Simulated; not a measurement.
# Simulated STM of W(100)-c(2x2)-Se, hollow site

Aim: Tersoff-Hamann images and vacuum spectra of W(100)-c(2x2)-Se, hollow site.

Method: plane-wave DFT, PBEsol, built-in PAW, in the first sound run; inputs show where later runs differ.

This is a report of a sequence of runs, with most program output left out.

**1. The starting structure**

The cell holds 11 atoms: 10 W and 1 Se. Cell: a = 4.469 Å, b = 4.469 Å, c = 25.130 Å, α = 90.0°, β = 90.0°, γ = 90.0°. Vacuum lies along c.

**2. Relaxation**

The structure is relaxed first, because levels and dipoles at a surface follow the positions of the outer atoms.

Input file input.yaml:

```yaml
crystal:
  lattice:
    - [4.4689148571, 0.0, 0.0]
    - [0.0, 4.4689148571, 0.0]
    - [0.0, 0.0, 25.1304408303]
  atoms:
    - { symbol: W, position: [0.0, 0.0, 0.3382352127] }
    - { symbol: W, position: [0.5, 0.5, 0.3382352127] }
    - { symbol: W, position: [0.0, 0.5, 0.4011071699] }
    - { symbol: W, position: [0.5, 0.0, 0.4011071699] }
    - { symbol: W, position: [0.0, 0.0, 0.4639791271] }
    - { symbol: W, position: [0.5, 0.5, 0.4639791271] }
    - { symbol: W, position: [0.0, 0.5, 0.5268510843] }
    - { symbol: W, position: [0.5, 0.0, 0.5268510843] }
    - { symbol: W, position: [0.0, 0.0, 0.5897230415] }
    - { symbol: W, position: [0.5, 0.5, 0.5897230415] }
    - { symbol: Se, position: [0.5, 0.0, 0.6617647873] }
kpoints:
  mp_grid: { grid: [6, 6, 1] }
hamiltonian:
  xc: pbesol
scf:
  occupations: { method: fermi_dirac, width: 0.1 }
  convergence: { dr2_threshold: 1.0e-08 }
efield:
  axis: 3
  dipole_correction: true
  ramp_position: 0.97
  ramp_width: 0.06
relax:
  f_tol: 0.015
  max_steps: 90
  constraints: [{ sites: [0, 1, 2, 3] }]
output:
  write_potential: true
  write_density: true
  volumetric_format: npy
```

Run with:

```console
$ dft run input.yaml --threads 4 --pin off --max-ram 6144MiB --backend cpu --events-out ev --progress --plain --runs-dir out
```

The job ended after 73 s (4 threads of Intel Xeon Platinum 8259CL at 2.50GHz (Skylake/Cascade Lake), shared host; peak memory 1.4 GiB; 4.6 min of CPU time).

Relaxation path:

```
step  energy less that of the first step (eV)  largest force component (eV/Å)
   1                                   0.0000                          1.8225
   2                                  -0.3172                          1.0992
   3                                  -0.5013                          0.5730
   4                                  -0.5502                          0.1875
   5                                  -0.5532                          0.0252
   6                                  -0.5532                          0.0045
```

Forces are held to the 8 operations that the run works with; a distortion that breaks them can't arise in this run.

The atoms that moved most (Å):

```
atom     dx     dy      dz  length
Se11  0.000  0.000  -0.550   0.550
  W9  0.000  0.000  -0.127   0.127
 W10  0.000  0.000  -0.127   0.127
  W8  0.000  0.000  -0.057   0.057
  W6  0.000  0.000  -0.033   0.033
  W5  0.000  0.000  -0.033   0.033
  W7  0.000  0.000  -0.006   0.006
```

Numbers from this step:

```yaml
energy_at_zero_smearing: -107982.1682 eV
work_function_upper_face: 4.099 eV
work_function_lower_face: 4.393 eV
dipole_along_the_normal: 0.03245 e·Å
step_between_the_vacuum_levels: -0.2940 eV
```

The relaxation took 6 steps and lowered the energy by 0.55 eV; the largest force on the free atoms ends at 0.0045 eV/Å.

The work function of the upper face is 4.10 eV.

**3. Images and spectra**

This step: plane-wave DFT, PBEsol, built-in PAW; Tersoff-Hamann images.

In the Tersoff-Hamann model the current follows the density of the states between the Fermi level and the bias, at the tip's place. That density is a faint tail, so the mesh is dense, empty bands are added and converged tightly, and narrow windows give the spectrum.

Input file input.yaml:

```yaml
crystal:
  lattice:
    - [4.4689148571, 0.0, 0.0]
    - [0.0, 4.4689148571, 0.0]
    - [0.0, 0.0, 25.1304408303]
  atoms:
    - { symbol: W, position: [0.0, 0.0, 0.3382352127] }
    - { symbol: W, position: [0.5, 0.5, 0.3382352127] }
    - { symbol: W, position: [0.0, 0.5, 0.4011071699] }
    - { symbol: W, position: [0.5, 0.0, 0.4011071699] }
    - { symbol: W, position: [0.0, 0.0, 0.4626725707] }
    - { symbol: W, position: [0.5, 0.5, 0.4626725707] }
    - { symbol: W, position: [0.0, 0.5, 0.5266238441] }
    - { symbol: W, position: [0.5, 0.0, 0.5245866246] }
    - { symbol: W, position: [0.0, 0.0, 0.5846534089] }
    - { symbol: W, position: [0.5, 0.5, 0.5846534089] }
    - { symbol: Se, position: [0.5, 0.0, 0.6398790251] }
kpoints:
  mp_grid: { grid: [14, 14, 1] }
hamiltonian:
  xc: pbesol
scf:
  occupations: { method: fermi_dirac, width: 0.05 }
  convergence: { dr2_threshold: 1.0e-09 }
  n_extra_bands: 23
efield:
  axis: 3
  dipole_correction: true
  ramp_position: 0.97
  ramp_width: 0.06
output:
  band_densities:
    - { e_range: [-0.1, 0] }
    - { e_range: [-0.5, 0] }
    - { e_range: [-1.0, 0] }
    - { e_range: [0, 0.1] }
    - { e_range: [0, 0.5] }
    - { e_range: [0, 1.0] }
    - { e_range: [-2.0, -1.8] }
    - { e_range: [-1.8, -1.6] }
    - { e_range: [-1.6, -1.4] }
    - { e_range: [-1.4, -1.2] }
    - { e_range: [-1.2, -1.0] }
    - { e_range: [-1.0, -0.8] }
    - { e_range: [-0.8, -0.6] }
    - { e_range: [-0.6, -0.4] }
    - { e_range: [-0.4, -0.2] }
    - { e_range: [-0.2, 0.0] }
    - { e_range: [0.0, 0.2] }
    - { e_range: [0.2, 0.4] }
    - { e_range: [0.4, 0.6] }
    - { e_range: [0.6, 0.8] }
    - { e_range: [0.8, 1.0] }
    - { e_range: [1.0, 1.2] }
    - { e_range: [1.2, 1.4] }
    - { e_range: [1.4, 1.6] }
    - { e_range: [1.6, 1.8] }
    - { e_range: [1.8, 2.0] }
  band_residual_tolerance: 0.0001
  dos: { projected: true, e_range: [-5, 4] }
  write_potential: true
  write_density: true
  volumetric_format: npy
```

Wall time 85 s (4 threads); peak memory 2.5 GiB.

Numbers from this step:

```
energy at zero smearing        : -107982.1728 eV
work function, upper face      : 4.071 eV
work function, lower face      : 4.420 eV
dipole along the normal        : 0.03852 e·Å
decay constant at -0.1 V       : 1.240 Å⁻¹
decay constant at -0.5 V       : 1.257 Å⁻¹
decay constant at -1 V         : 1.274 Å⁻¹
decay constant at +0.1 V       : 1.234 Å⁻¹
decay constant at +0.5 V       : 1.135 Å⁻¹
decay constant at +1 V         : 1.080 Å⁻¹
step between the vacuum levels : -0.3491 eV
```

Tip height over the top atom over a1 and a2. Constant current at the density 1.217e-05 e/Å^3, sample bias +0.1 V.

Ten even steps from '_' (1.78 Å) to '@' (3.42 Å), each cell a mean:
```
********####%%%%%%@@@@@@@@@@@@@@@@@@@@@@@@@@%%%%%%####******
********######%%%%%%@@@@@@@@@@@@@@@@@@@@@@%%%%%%######******
++++******####%%%%%%@@@@@@@@@@@@@@@@@@@@@@%%%%%%####******++
++++++++****####%%%%%%%%@@@@@@@@@@@@@@%%%%%%%%####****++++++
====++++++****######%%%%%%%%%%%%%%%%%%%%%%######****++++++==
========++++****########%%%%%%%%%%%%%%########****++++======
--------====++++****######################****++++====------
::::::----====++++******##############******++++====----::::
......::::--====++++**********************++++====--::::....
____....::----====++++++**************++++++====----::....__
______..::::--====++++++**************++++++====--::::..____
______..::----====++++++**************++++++====----::..____
......::::--====++++++******************++++++====--::::....
::::::::--====++++********##########********++++====--::::::
--------====++++****######################****++++====------
----====++++++****######%%%%%%%%%%%%%%######****++++++====--
======++++****######%%%%%%%%%%%%%%%%%%%%%%######****++++====
++++++++****######%%%%%%@@@@@@@@@@@@@@%%%%%%######****++++++
++++++****######%%%%%%@@@@@@@@@@@@@@@@@@%%%%%%######****++++
**********####%%%%%%@@@@@@@@@@@@@@@@@@@@@@%%%%%%####********
********######%%%%@@@@@@@@@@@@@@@@@@@@@@@@@@%%%%######******
********####%%%%%%@@@@@@@@@@@@@@@@@@@@@@@@@@%%%%%%####******
```
Columns: a1 from 0 to 0.967; rows upwards: a2 from 0 to 0.967.

Tip height over the top atom over a1 and a2. Constant current at the density 1.214e-04 e/Å^3, sample bias +1 V.

Ten even steps from '0' (1.71 Å) to '9' (3.45 Å), each cell a mean:
```
556677788999999999999988777665
556667788899999999999888776665
555667778899999999999887776655
445566777888999999988877766554
444556677788888888888777665544
333445566777888888877766554433
222334556677777777777665543322
111233455666677777666655433211
001122344556666666665544322110
000112334455566666555443321100
000012234455555555555443221000
000012234455556665555443221000
000112344555666666655544321100
111223445566667776666554432211
222334456667777777776665443322
333345566777788888777766554333
444455667788888888888776655444
445566777888899999888877766554
555566778889999999998887766555
555667788899999999999888776655
556677788999999999999988777665
566677788999999999999988777666
```
Columns: a1 from 0 to 0.967; rows upwards: a2 from 0 to 0.967.

Tip height over the top atom over a1 and a2. Constant current at the density 2.477e-07 e/Å^3, sample bias -0.5 V.

Values in Å, 12 rows by 16 columns, each cell a mean:
```
4.91 4.94 5.01 5.08 5.14 5.20 5.24 5.26 5.27 5.25 5.22 5.17 5.11 5.04 4.97 4.92
4.87 4.90 4.97 5.04 5.11 5.16 5.20 5.22 5.23 5.22 5.18 5.14 5.07 5.00 4.93 4.88
4.79 4.82 4.89 4.96 5.03 5.09 5.13 5.15 5.16 5.15 5.11 5.06 5.00 4.93 4.86 4.80
4.69 4.72 4.79 4.87 4.94 5.00 5.05 5.07 5.07 5.06 5.03 4.98 4.91 4.83 4.76 4.70
4.58 4.61 4.68 4.76 4.84 4.90 4.95 4.97 4.98 4.97 4.93 4.88 4.81 4.73 4.65 4.59
4.51 4.55 4.62 4.71 4.78 4.85 4.89 4.92 4.93 4.91 4.88 4.82 4.75 4.67 4.59 4.53
4.53 4.57 4.64 4.72 4.80 4.86 4.91 4.94 4.94 4.93 4.89 4.84 4.77 4.68 4.60 4.55
4.62 4.65 4.72 4.80 4.88 4.94 4.98 5.01 5.02 5.00 4.97 4.91 4.84 4.77 4.69 4.63
4.73 4.77 4.83 4.91 4.98 5.04 5.08 5.11 5.11 5.10 5.07 5.01 4.95 4.87 4.80 4.75
4.82 4.86 4.92 4.99 5.06 5.12 5.16 5.18 5.19 5.18 5.14 5.10 5.03 4.96 4.89 4.84
4.89 4.92 4.99 5.06 5.12 5.18 5.22 5.24 5.25 5.23 5.20 5.16 5.09 5.02 4.95 4.90
4.92 4.95 5.01 5.08 5.15 5.20 5.24 5.27 5.27 5.26 5.23 5.18 5.12 5.05 4.98 4.93
```
Columns: a1 from 0 to 0.967; rows upwards: a2 from 0 to 0.967.

Tip height over the top atom over a1 and a2. Constant current at the density 4.980e-05 e/Å^3, sample bias -1 V.

Values in Å, 12 rows by 16 columns, each cell a mean:
```
2.72 2.80 2.93 3.07 3.20 3.29 3.36 3.40 3.40 3.38 3.33 3.25 3.14 3.01 2.86 2.75
2.67 2.74 2.87 3.01 3.13 3.23 3.30 3.34 3.34 3.32 3.27 3.19 3.08 2.94 2.80 2.70
2.57 2.63 2.75 2.89 3.01 3.11 3.18 3.22 3.23 3.20 3.15 3.07 2.95 2.82 2.69 2.60
2.47 2.51 2.61 2.73 2.85 2.95 3.02 3.06 3.07 3.04 2.99 2.91 2.80 2.68 2.56 2.48
2.37 2.40 2.47 2.57 2.67 2.76 2.82 2.86 2.87 2.85 2.80 2.72 2.62 2.52 2.44 2.38
2.32 2.35 2.41 2.49 2.57 2.65 2.70 2.74 2.75 2.73 2.68 2.61 2.53 2.45 2.38 2.33
2.33 2.36 2.43 2.51 2.60 2.68 2.74 2.78 2.78 2.76 2.71 2.64 2.56 2.47 2.39 2.34
2.40 2.44 2.52 2.63 2.74 2.83 2.90 2.94 2.94 2.92 2.87 2.79 2.69 2.58 2.48 2.42
2.51 2.56 2.67 2.80 2.92 3.02 3.09 3.13 3.14 3.11 3.06 2.98 2.87 2.74 2.62 2.53
2.61 2.68 2.80 2.94 3.06 3.16 3.23 3.27 3.28 3.25 3.20 3.12 3.01 2.87 2.74 2.64
2.70 2.77 2.90 3.04 3.17 3.26 3.33 3.37 3.37 3.35 3.30 3.22 3.11 2.98 2.83 2.72
2.73 2.81 2.94 3.08 3.21 3.30 3.37 3.41 3.41 3.39 3.34 3.26 3.15 3.02 2.88 2.76
```
Columns: a1 from 0 to 0.967; rows upwards: a2 from 0 to 0.967.

Density over a1 and a2. Constant height 5 Å over the top atom, sample bias +0.1 V.

Values in units of 1e-7 e/Å³, 12 rows by 16 columns, each cell a mean:
```
0.7 0.8 0.9 1.1 1.2 1.4 1.6 1.7 1.7 1.6 1.5 1.3 1.2 1.0 0.8 0.8
0.7 0.7 0.8 1.0 1.1 1.3 1.4 1.5 1.5 1.5 1.4 1.2 1.1 0.9 0.8 0.7
0.6 0.6 0.7 0.8 1.0 1.1 1.2 1.3 1.3 1.3 1.2 1.0 0.9 0.8 0.6 0.6
0.5 0.5 0.6 0.7 0.8 0.9 1.0 1.0 1.1 1.0 0.9 0.8 0.7 0.6 0.5 0.5
0.4 0.4 0.5 0.5 0.6 0.7 0.8 0.8 0.9 0.8 0.8 0.7 0.6 0.5 0.4 0.4
0.3 0.4 0.4 0.5 0.6 0.6 0.7 0.8 0.8 0.7 0.7 0.6 0.5 0.4 0.4 0.3
0.3 0.4 0.4 0.5 0.6 0.7 0.7 0.8 0.8 0.8 0.7 0.6 0.5 0.5 0.4 0.3
0.4 0.4 0.5 0.6 0.7 0.8 0.9 0.9 0.9 0.9 0.8 0.7 0.6 0.5 0.5 0.4
0.5 0.5 0.6 0.7 0.8 1.0 1.1 1.1 1.2 1.1 1.0 0.9 0.8 0.7 0.6 0.5
0.6 0.7 0.7 0.9 1.0 1.2 1.3 1.4 1.4 1.3 1.2 1.1 1.0 0.8 0.7 0.6
0.7 0.8 0.9 1.0 1.2 1.4 1.5 1.6 1.6 1.6 1.4 1.3 1.1 0.9 0.8 0.7
0.8 0.8 0.9 1.1 1.3 1.4 1.6 1.7 1.7 1.7 1.5 1.4 1.2 1.0 0.9 0.8
```
Columns: a1 from 0 to 0.967; rows upwards: a2 from 0 to 0.967.

The local density of states 4 A over the top atom by energy, zero at the Fermi level; values in e/(Å³ eV):

```
energy (eV)  mean over the cell  over Se (atom 11)  over W (atom 9)
      -1.90              7.0e-7             1.7e-6           4.2e-7
      -1.70              6.5e-7             1.5e-6           4.6e-7
      -1.50              9.3e-7             1.7e-6           7.6e-7
      -1.30              3.9e-7             9.1e-7           2.6e-7
      -1.10              7.6e-7             1.0e-6           7.8e-7
      -0.90              1.4e-6             3.0e-6           1.1e-6
      -0.70              1.5e-6             4.3e-6           8.0e-7
      -0.50              2.4e-6             6.9e-6           1.4e-6
      -0.30              3.3e-6             7.7e-6           2.2e-6
      -0.10              1.1e-5             2.7e-5           7.8e-6
      -0.05              9.0e-6             2.2e-5           7.3e-6
       0.05              9.9e-6             2.5e-5           7.5e-6
       0.10              1.3e-5             2.9e-5           1.0e-5
       0.30              2.1e-5             4.5e-5           1.7e-5
       0.50              1.2e-5             2.4e-5           9.7e-6
       0.70              1.3e-5             2.8e-5           9.9e-6
       0.90              1.0e-5             2.4e-5           7.4e-6
       1.10              1.6e-5             3.3e-5           1.4e-5
       1.30              1.7e-5             3.1e-5           1.5e-5
       1.50              4.5e-5             7.5e-5           4.2e-5
       1.70              2.7e-4             3.4e-4           2.7e-4
       1.90              1.3e-4             1.6e-4           1.3e-4
```

States from -0.1 to 0 eV. Planar mean of the window's density against height over the top atom:

```
height over the top atom (Å)  planar mean of the window's density (e/Å³)
                        1.50                                      4.4e-4
                        1.75                                      2.4e-4
                        2.00                                      1.3e-4
                        2.25                                      7.1e-5
                        2.50                                      3.8e-5
                        2.75                                      2.0e-5
                        3.00                                      1.1e-5
                        3.25                                      5.9e-6
                        3.50                                      3.1e-6
                        3.75                                      1.7e-6
                        4.00                                      9.0e-7
                        4.25                                      4.9e-7
                        4.50                                      2.6e-7
                        4.75                                      1.4e-7
                        5.00                                      7.7e-8
                        5.25                                      4.2e-8
                        5.50                                      2.3e-8
                        5.75                                      1.3e-8
                        6.00                                      6.9e-9
                        6.25                                      3.8e-9
                        6.50                                      2.1e-9
                        6.75                                      1.1e-9
                        7.00                                     5.7e-10
                        7.25                                     2.9e-10
```

Projected DOS per atom over height of the atomic layer and energy from the Fermi level. Layers: W2 W2 W2 W2 W2 Se from below.

Ten even steps from '_' (0.13 states/eV) to '@' (2.49 states/eV), each cell a mean:
```
--%%==%%**__
--==****++..
::--++====__
--======--__
##======::__
++::--::--__
==..--..--__
==..::..--__
##......++..
%%....__--__
##::__::==__
--..__..==__
--::::::::__
==--------__
++--==----__
++++======..
--++==**==::
..++++##==..
..::::::....
==++--::....
::--::....--
__::--::--@@
```
Columns: height of the atomic layer (Å) from 8.5 to 16.1 (not evenly spaced); rows upwards: energy from the Fermi level (eV) from -4.97 to 3.36.

Band density in the ca plane at fractional y = 0.000, with atoms of W and Se within 0.2 Å of it.

Ten even steps from '0' (-0.26 × 1e-2 Å⁻³) to '9' (4.34 × 1e-2 Å⁻³), each cell a mean:
```
24678410012222100145443211000000000000000000
25899310012332100136753111000000000000000000
23444210011221101123421111000000000000000000
11122111111111111112111111110000000000000000
11111111110000111111001112210000000000000000
00000011110001111110001002311000000000000000
10001111110000111111001002211000000000000000
11111111111111111111111111110000000000000000
12232210111111111122211111100000000000000000
24676310012332100135642111000000000000000000
25899410012332100136653211000000000000000000
23566310011222100155333211000000000000000000
```
Columns run along c (16.0 Å, from fractional 0.29 to 0.93 of the cell), rows up along a (4.5 Å). Atoms in or near the plane, at fractional coordinates: W at (0.34, 0.00), W at (0.40, 0.50), W at (0.46, 0.00), W at (0.52, 0.50), W at (0.58, 0.00), Se at (0.64, 0.50).

(Part 1 of 2 ends here.)

[Logs are printed without paths, hosts, clocks, repeated set-up lines and the standing remarks that a program may print on its own settings, such as how far it seeks lower states.]

[Hosts, paths, dates, database ids (printed as entryN), source tags and the programs' standing remarks are cut or masked in the printed files.]
